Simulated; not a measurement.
## 1T-VS2 monolayer in a perpendicular field

Aim: how the 1T-VS2 monolayer screens a field along its normal, and what the field does to its bands. A positive field points along +c.

Main program and level: unnamed code; plane-wave DFT, PBE-D3(BJ), built-in PAW.

Report form: the programs' logs are mostly left out.

## 1. The structure

The cell holds 3 atoms: 2 S and 1 V. Cell: a = 3.170 Å, b = 3.170 Å, c = 37.448 Å, α = 90.0°, β = 90.0°, γ = 120.0°. Vacuum lies along c.

## 2. Relaxing the slab

The starting cell is a guess, so the in-plane lattice and the atoms are relaxed first, with the slab cut off from its images along the normal.

The input, input.yaml:

```yaml
crystal:
  lattice:
    - [3.17, 0.0, 0.0]
    - [-1.585, 2.74530053, 0.0]
    - [0.0, 0.0, 37.4484923681]
  atoms:
    - { symbol: S, position: [0.6666666667, 0.3333333333, 0.4566271943] }
    - { symbol: V, position: [0.0, 0.0, 0.5], spin: 1.0 }
    - { symbol: S, position: [0.3333333333, 0.6666666667, 0.5433728057] }
  periodic: [true, true, false]
magnetization:
  spin_polarized: true
kpoints:
  mp_grid: { grid: [12, 12, 1] }
hamiltonian:
  xc: pbe
  dispersion: d3bj
scf:
  occupations: { method: fermi_dirac, width: 0.05 }
  convergence: { dr2_threshold: 1.0e-09 }
relax:
  f_tol: 0.004
  max_steps: 90
  cell: {}
output:
  write_potential: true
  write_density: true
  volumetric_format: npy
```

Command:

```console
$ dft run input.yaml --threads 2 --pin off --max-ram 3072MiB --backend cpu --events-out ev --progress --plain --runs-dir out
```

The job ended after 37 s (2 threads of Intel Xeon Platinum 8488C (Sapphire Rapids), shared host; peak memory 0.75 GiB; 72 s of CPU time).

The steps of the relaxation:

```csv
step,energy less that of the first step (eV),largest force component (eV/Å),volume (Å³)
1,0.0000,1.9761,325.90
2,-0.3054,0.3632,333.17
3,-0.3351,0.0658,324.73
4,-0.3388,0.0207,320.09
5,-0.3388,0.0006,319.92
6*,-0.3387,0.0004,319.92
```

Relaxation steps marked * repeat the geometry before them on a plane-wave basis chosen anew for their cell, so energy and pressure can jump there.

The run keeps the 12 symmetry operations that it works with, so distortions that break them were not tested.

```csv
cell as run,before,after,change
a (Å),3.170,3.141,-0.9 %
b (Å),3.170,3.141,-0.9 %
```

The atoms that moved most (Å, along periodic axes as changes of fractional coordinates times the final cell, across vacuum about the mean position):

```csv
atom,dx,dy,dz,length
S3,0.000,0.000,-0.147,0.147
S1,0.000,0.000,0.147,0.147
```

Final coordinates:

```xyz
3
Lattice="3.1408 0.0000 0.0000 -1.5704 2.7200 0.0000 0.0000 0.0000 37.4485" Properties=species:S:1:pos:R:3
S     1.5704    0.9067   17.2474
V     0.0000    0.0000   18.7242
S     0.0000    1.8133   20.2011
```

This step gave:

- energy at zero smearing: -4720.0279 eV
- total moment: 0.2054 μB
- site moments: -0.01246, 0.1922, -0.01246 μB

Site moment by atom:

```csv
atom,site moment (μB)
S1,-0.012
V2,0.192
S3,-0.012
```

The lattice constant a goes from 3.170 to 3.141 Å.

## 3. Atoms held, field 0

A sawtooth potential applies the field, turning back in the middle of the vacuum. With the dipole correction the typed value is the field outside the slab. The induced dipole is small, so the SCF threshold is tight.

The cell differs from the one that the last finished run ended in (c 37.448 → 20.954 Å).

The input, input.yaml:

```yaml
crystal:
  lattice:
    - [3.1407806502, 0.0, 0.0]
    - [-1.5703903251, 2.7199958308, 0.0]
    - [0.0, 0.0, 20.9536474886]
  atoms:
    - { symbol: S, position: [0.6666666667, 0.3333333333, 0.4295194908], spin: -0.01 }
    - { symbol: V, position: [0.0, 0.0, 0.5], spin: 0.19 }
    - { symbol: S, position: [0.3333333333, 0.6666666667, 0.5704805092], spin: -0.01 }
magnetization:
  spin_polarized: true
kpoints:
  mp_grid: { grid: [18, 18, 1] }
  band_path:
    path: [[0, 0, 0], [0.5, 0, 0], [0.33333333, 0.33333333, 0], [0, 0, 0]]
    npoints: 16
hamiltonian:
  xc: pbe
  dispersion: d3bj
scf:
  occupations: { method: fermi_dirac, width: 0.02585 }
  convergence: { dr2_threshold: 1.0e-10 }
efield:
  axis: 3
  dipole_correction: true
  ramp_position: 0.97
  ramp_width: 0.06
  amplitude: 0
output:
  dos: { projected: true, e_range: [-6, 5] }
  write_potential: true
  write_density: true
  volumetric_format: npy
  elf: true
```

It took 15 s on 2 threads; peak memory 0.62 GiB.

This step gave:

```yaml
energy_at_zero_smearing: -4720.0301 eV
total_moment: 0.3967 μB
site_moments: -0.01606, 0.3518, -0.01606 μB
work_function_upper_face: 5.442 eV
dipole_along_the_normal: -6.54e-11 e·Å
```

Running mean over a fixed 2.8 Å (it still follows the layers) of the planar mean; the ramp of the sawtooth is left out. Electron's electrostatic potential energy less the Fermi level against z:

```csv
z (Å),electron's electrostatic potential energy less the Fermi level (eV)
3.0,5.44
3.5,5.44
4.0,5.44
4.5,5.44
5.0,5.44
5.5,5.43
6.0,5.41
6.5,5.27
7.0,4.59
7.5,2.58
8.0,0.102
8.5,-2.13
9.0,-4.69
9.5,-7.15
10.0,-8.16
10.5,-8.21
11.0,-8.14
11.5,-6.97
12.0,-4.44
12.5,-1.92
13.0,0.329
13.5,2.80
14.0,4.70
14.5,5.29
15.0,5.41
15.5,5.43
16.0,5.44
16.5,5.44
17.0,5.44
17.5,5.44
18.0,5.44
```

The density of states has structure finer than the step of the table below, so its rows give means over 0.25 eV, whole bins alone (the curve runs from -6 to 1.99 eV). Peaks (eV: height): total -4.950: 11.0, -3.660: 5.70, -2.640: 5.45, -2.420: 6.49, 0.860: 10.6, 1.250: 15.3, 1.690: 6.88; up -4.980: 4.64, -3.660: 4.48, -3.490: 3.49, -3.050: 2.70, -2.750: 3.19, 0.860: 10.1, 1.250: 4.46; down -4.950: 9.04, -3.520: 3.70, -2.640: 4.29, -2.420: 4.71, 0.200: 3.38, 1.250: 10.9, 1.690: 6.88.

Density of states against energy, zero at the Fermi level; means over each step; values in states/eV a cell:

```csv
energy (eV),total,up,down
-5.75,0.833,0.425,0.408
-5.50,1.36,0.726,0.631
-5.25,1.55,0.748,0.805
-5.00,4.83,2.23,2.60
-4.75,2.73,1.36,1.38
-4.50,1.46,0.776,0.681
-4.25,1.50,0.638,0.861
-4.00,1.88,1.08,0.799
-3.75,3.06,1.88,1.18
-3.50,3.13,1.27,1.86
-3.25,2.53,1.34,1.20
-3.00,3.85,1.95,1.90
-2.75,3.78,1.83,1.95
-2.50,3.11,1.37,1.74
-2.25,2.46,1.20,1.26
-2.00,2.11,1.06,1.05
-1.75,2.20,1.08,1.11
-1.50,1.95,0.975,0.973
-1.25,1.50,0.734,0.766
-1.00,0.681,0.361,0.320
-0.75,0.806,0.578,0.228
-0.50,1.31,0.808,0.501
-0.25,2.02,1.35,0.669
0.00,1.50,0.628,0.876
0.25,1.79,0.459,1.33
0.50,0.827,0.332,0.495
0.75,3.28,2.77,0.511
1.00,4.28,2.55,1.73
1.25,5.60,2.36,3.24
1.50,1.33,0.0594,1.27
1.75,2.17,0,2.17
```

Projected DOS per atom over height of the atomic layer and energy from the Fermi level. Layers: S V S from below.

Values in states/eV, 22 rows by 3 columns, each cell a mean:
```
0.07 1.11 0.07
0.17 1.60 0.17
0.66 3.92 0.66
0.49 2.02 0.49
0.13 0.91 0.13
0.20 1.31 0.20
0.22 1.28 0.22
0.15 0.56 0.15
0.28 0.34 0.28
0.75 0.37 0.75
0.89 0.38 0.89
0.93 0.44 0.93
1.23 0.91 1.23
1.16 1.39 1.16
0.90 0.82 0.90
1.09 0.92 1.09
0.61 0.48 0.61
0.59 0.39 0.59
0.96 0.58 0.96
1.39 0.61 1.39
0.53 0.36 0.53
0.30 0.21 0.30
```
Columns: height of the atomic layer (Å) from 9 to 12.0; rows upwards: energy from the Fermi level (eV) from -5.96 to 1.96.

Projected DOS per atom, spin up over height of the atomic layer and energy from the Fermi level. Layers: S V S from below.

Ten even steps from '_' (0.00 states/eV) to '@' (1.92 states/eV), each cell a mean:
```
______
__::__
..@@..
::%%::
__..__
__::__
__==__
__::__
__..__
......
::..::
::..::
--::--
------
::::::
::::::
......
......
::..::
--..--
......
______
```
Columns: height of the atomic layer (Å) from 9 to 12.0; rows upwards: energy from the Fermi level (eV) from -5.96 to 1.96.

Projected DOS per atom, spin down over height of the atomic layer and energy from the Fermi level. Layers: S V S from below.

Ten even steps from '_' (0.06 states/eV) to '@' (2.00 states/eV), each cell a mean:
```
__++__
__++__
..@@..
__..__
__::__
__--__
__..__
______
______
..__..
::__::
::__::
--::--
::::::
......
::::::
..__..
..__..
::..::
--..--
______
______
```
Columns: height of the atomic layer (Å) from 9 to 12.0; rows upwards: energy from the Fermi level (eV) from -5.96 to 1.96.

Deep bands are left out, so band numbers here count from the lowest band kept and differ from the log's. Electronic bands along the path, in eV, zero at the Fermi level; # counts the bands kept:

```csv
point,up #5,up #6,up #7,up #8,down #5,down #6,down #7,down #8
Γ,-0.29,-0.29,-0.10,0.57,0.09,0.09,0.31,0.53
halfway,-1.68,-1.27,-0.57,0.99,-1.66,-1.14,-0.21,1.34
M,-2.46,-1.17,-1.00,0.85,-2.43,-1.19,-0.68,1.25
halfway,-2.85,-2.56,0.05,0.94,-2.80,-2.52,0.34,1.31
K,-3.01,-3.01,0.77,0.86,-2.95,-2.95,1.20,1.20
halfway,-2.57,-1.55,-0.09,0.70,-2.46,-1.52,0.31,0.92
Γ,-0.29,-0.29,-0.10,0.57,0.09,0.09,0.31,0.53
```

Site moment by atom:

```csv
atom,site moment (μB)
S1,-0.016
V2,0.352
S3,-0.016
```

Spin density in the ca plane at fractional y = 0.000, with atoms of V within 0.2 Å of it.

Ten even steps from '0' (-0.01 e/Å³) to '9' (0.42 e/Å³), each cell a mean:
```
00000000000000000000001375210000000000000000
00000000000000000000000011000000000000000000
00000000000000000000000000000000000000000000
00000000000000000000000000000000000000000000
00000000000000000000000000000000000000000000
00000000000000000000000000000000000000000000
00000000000000000000001132100000000000000000
00000000000000000000002598410000000000000000
```
Columns run along c (16.0 Å, from fractional 0.08 to 0.85 of the cell), rows up along a (3.1 Å). Atoms in or near the plane, at fractional coordinates: V at (0.50, 0.00).

Valence density in the ca plane at fractional y = 0.000, with atoms of V within 0.2 Å of it. It is the smooth field of the valence electrons, not physical close to the nuclei.

Ten steps, logarithmic in the rise over the least value, from '0' (0 e/Å³) to '9' (14 e/Å³), each cell a mean:
```
00000000000000000001124798621100000000000000
00000000000000000011223465322110000000000000
00000000000000000012332222233221000000000000
00000000000000000122332212233321000000000000
00000000000000000012332222233321000000000000
00000000000000000012222333222210000000000000
00000000000000000001123687522110000000000000
00000000000000000000124899621100000000000000
```
Columns run along c (16.0 Å, from fractional 0.08 to 0.85 of the cell), rows up along a (3.1 Å). Atoms in or near the plane, at fractional coordinates: V at (0.50, 0.00).

ELF in the ca plane at fractional y = 0.000, with atoms of V within 0.2 Å of it. It is the smooth field of the valence electrons, not physical close to the nuclei.

Ten even steps from '0' (0.00) to '9' (0.79), each cell a mean:
```
00000000000000000001213899512210000000000000
00000000000000000135652355246542100000000000
00000000000000002578996211489986310000000000
00000000000000014799998534799998631000000000
00000000000000013689998423699998520000000000
00000000000000001357874222268764200000000000
00000000000000000012332688423321000000000000
00000000000000000001113899611100000000000000
```
Columns run along c (16.0 Å, from fractional 0.08 to 0.85 of the cell), rows up along a (3.1 Å). Atoms in or near the plane, at fractional coordinates: V at (0.50, 0.00).

The work function of the upper face is 5.44 eV.

## 4. Atoms held, field 0.1 V/Å

Changes to input.yaml since step 3:

```diff
@@ -27,5 +27,4 @@
   ramp_width: 0.06
-  amplitude: 0
+  amplitude: 0.1
 output:
-  dos: { projected: true, e_range: [-6, 5] }
   write_potential: true
@@ -33,2 +32 @@
   volumetric_format: npy
-  elf: true
```

Run time: 15 s. Hardware: 2 threads; peak memory 0.65 GiB; 29 s of CPU time.

The dipole is 0.0236 e·Å.

## 5. Single point, field -0.1 V/Å

Changes to input.yaml since step 4:

```diff
@@ -27,3 +27,3 @@
   ramp_width: 0.06
-  amplitude: 0.1
+  amplitude: -0.1
 output:
```

The job ended after 15 s (2 threads; peak memory 0.65 GiB; 29 s of CPU time).

The dipole is -0.0236 e·Å.

## 6. Response, atoms held

This step: plane-wave DFT, PBE-D3(BJ), built-in PAW; response to a field along the normal, atoms held.

The dipoles give the slope, and the difference of two potentials shows where the field is screened.

Numbers from this step:

```
equivalent conductor thickness p/(ε₀AE) : 4.998 Å
distance between the outer atoms        : 2.954 Å
```

The dipole of the cell by applied field:

```csv
applied field (V/Å),dipole of the cell (e·Å)
-0.1000,-0.0236
0.0000,0
0.1000,0.0236
```

The total moment stays at 0.397 μB for applied field from -0.1 to 0.1 V/Å.

Local field over the applied field, running mean. From the potentials at -0.1 and 0.1 V/Å; running mean over 2.5 Å. Table of local field over applied field by z:

z (Å), local field over applied field and a bar:
```
     4.07      1.000 ##############################
     4.37      0.999 ##############################
     4.80      0.998 ##############################
     5.09      0.996 ##############################
     5.53      0.990 ##############################
     5.82      0.981 #############################
     6.11      0.965 #############################
     6.55      0.917 ###########################
     6.84      0.862 ##########################
     7.13      0.784 #######################
     7.57      0.640 ###################
     7.86      0.537 ################
     8.29      0.379 ###########
     8.59      0.278 ########
     8.88      0.192 #####
     9.31      0.101 ##
     9.60      0.068 #
     9.89      0.049 #
    10.33      0.033 
    10.62      0.033 
    11.06      0.049 #
    11.35      0.068 #
    11.64      0.101 ##
    12.08      0.192 #####
    12.37      0.278 ########
    12.66      0.379 ###########
    13.10      0.537 ################
    13.39      0.640 ###################
    13.82      0.784 #######################
    14.11      0.862 ##########################
    14.41      0.917 ###########################
    14.84      0.965 #############################
    15.13      0.981 #############################
    15.42      0.990 ##############################
    15.86      0.996 ##############################
    16.15      0.998 ##############################
    16.59      0.999 ##############################
    16.88      1.000 ##############################
```

Electrons, planar mean, per unit field. The induced electron density by z:

z (Å), induced electron density (e/Å³ per V/Å) and a bar from the least value:
```
     4.07    0.00000 ###############
     4.37    0.00000 ###############
     4.80    0.00001 ###############
     5.09    0.00002 ###############
     5.53    0.00004 ###############
     5.82    0.00008 ###############
     6.11    0.00016 ################
     6.55    0.00040 #################
     6.84    0.00072 ##################
     7.13    0.00126 ####################
     7.57    0.00258 ##########################
     7.86    0.00353 ##############################
     8.29    0.00331 #############################
     8.59    0.00169 ######################
     8.88    0.00069 ##################
     9.31    0.00091 ###################
     9.60    0.00016 ################
     9.89   -0.00069 ############
    10.33   -0.00029 ##############
    10.62    0.00029 ################
    11.06    0.00069 ##################
    11.35   -0.00016 ##############
    11.64   -0.00091 ###########
    12.08   -0.00069 ############
    12.37   -0.00169 ########
    12.66   -0.00331 #
    13.10   -0.00353 
    13.39   -0.00258 ####
    13.82   -0.00126 ##########
    14.11   -0.00072 ############
    14.41   -0.00040 #############
    14.84   -0.00016 ##############
    15.13   -0.00008 ###############
    15.42   -0.00004 ###############
    15.86   -0.00002 ###############
    16.15   -0.00001 ###############
    16.59    0.00000 ###############
    16.88    0.00000 ###############
```

By hand: between -0.1 and 0.1 V/Å the dipole changes by 0.04720 e·Å, a slope of 0.2360 e·Å²/V. A perfect conductor of thickness t has p = ε₀AEt, so t = 180.95 × 0.2360 / 8.543 = 5.00 Å (e/ε₀ = 180.95 V·Å, A in Å²).

The induced dipole is that of a conductor 5.00 Å thick.

## 7. What came out

| Quantity | Value |
| --- | --- |
| gap without field | none |
| work function, upper face | 5.44 eV |
| equivalent conductor thickness, atoms held | 5.00 Å |

The induced dipole equals that of a perfect conductor 5.00 Å thick, while the outer atoms lie 2.95 Å apart. There is no gap over 0.03 eV, with or without the field. For an open d or f shell that can be the fault of a semilocal functional without a Hubbard term. The magnetic order is the one reached from the typed start; other orders were not compared.

[Logs are printed without paths, hosts, clocks, repeated set-up lines and the standing remarks that a program may print on its own settings, such as how far it seeks lower states.]

[Hosts, paths, dates, database ids (printed as entryN), source tags and the programs' standing remarks are cut or masked in the printed files.]

[Maps of the electrostatic potential energy from the program leave out the sawtooth potential of an applied field or a dipole correction, so their vacuum need not be flat; planar profiles and work functions include it.]

[The density of states shown here was stored with 400 of the rows of the run's finer table, so its peaks can read low, often by over a quarter, or be missed, and its means over a window can be off by a tenth or more.]
